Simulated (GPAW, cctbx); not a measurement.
## By hand: from a DFT structure factor to an extinction distance in AlN with Si on a Al site

AlN with Si on a Al site, F-43m (no. 216), a = 8.7916 Å, b = 8.7916 Å, c = 8.7916 Å, α = 90.00°, β = 90.00°, γ = 90.00°.

| atom | mult. | x | y | z |
| --- | --- | --- | --- | --- |
| Si1 | 4 | 0 | 0 | 0 |
| Al1 | 24 | 1/4 | 1/4 | 0.5028 |
| Al2 | 4 | 1/2 | 0 | 0 |
| N1 | 16 | 0.1193 | 0.8807 | 0.8807 |
| N2 | 16 | 0.1251 | 0.1251 | 0.6251 |

The cell is our own: AlN with Si on a Al site, neutral, in a cell of 16 atoms, repeated periodically, so this is a dense ordered array of defects; cell and atoms are relaxed.

A DFT run (GPAW, PBE, 550 eV, 4×4×4 k-points, Fermi–Dirac width 0.1 eV, spin-polarised) gives the static X-ray structure factor of 040 as 140.991 e for the conventional cell; superposed free atoms give 150.425 e. **Problem.** Find the Fourier component V of the crystal potential and the two-beam extinction distance at 120 kV in both cases.

**1. Geometry**

The cell volume is Ω = 679.53 Å³ and d(040) = 2.1979 Å, so g = 1/d = 0.4550 Å⁻¹.

**2. The nuclei**

Electrons feel nuclei as well as electrons, so the nuclear charges are summed with the same phases.

Phase sums Σ exp(2πi h·x), turned so that the total is real and positive: Si +4.000, Al +27.980, N -31.839. Then F_Z = 14 × (+4.000) + 13 × (+27.980) + 7 × (-31.839) = 196.87 e. The electron term has the same sign for this reflection.

**3. Mott–Bethe**

Poisson's equation, term by term, gives V = (e/4πε₀)(F_Z − F)/(πΩg²), with e/4πε₀ = 14.3996 V Å.

The prefactor is 14.3996 × 2.1979²/(π × 679.53) = 0.03258 V per electron. Free atoms: (196.87 − 150.425) × 0.03258 = 1.513 V. Crystal: (196.87 − 140.991) × 0.03258 = 1.821 V. F changes by -6.27 % and V by +20.3 %: the same 9.43 e is measured against F_Z − F = 46.4 e in place of F = 150.4 e.

**4. Extinction distance**

In the two-beam case ξ = 1/(λU) with U = 2γm₀eV/h², that is ξ = 150.41 V Å²/(γλV).

At 120 kV, λ = 0.03349 Å and γ = 1.2348. Free atoms: ξ = 2403 Å. Crystal: ξ = 1997 Å. The thickness fringes go as sin²(πt/ξ), so the two patterns slip by a quarter of a period when t|1/ξ₁ − 1/ξ₀| = 1/4, at t ≈ 296 nm. Thermal motion, absorption and many-beam coupling, left out here, change a real pattern.

**5. Answer**

V(040) is 1.82 V against 1.51 V, and ξ is 1997 against 2403 Å. Limits: static atoms, two beams.

Run times and hardware (Al7SiN8), on shared hosts:

| program | run | level | atoms | k-mesh | cutoff | hardware | wall time |
| --- | --- | --- | --- | --- | --- | --- | --- |
| GPAW | relaxation | PBE, spin-polarised | 16 | 3×3×3 | 900 eV | 8 MPI ranks of Arm Neoverse N1 | 6.3 min |
| GPAW | SCF and density | PBE, spin-polarised | 16 | 4×4×4 | 550 eV | 8 MPI ranks of Arm Neoverse N1 | 59 s |
| cctbx | structure factors | – | – | – | – | 1 thread of Arm Neoverse N1 | 0.74 s |

Each time is that of one step. Some steps read the files of earlier runs, which need not all be listed here.
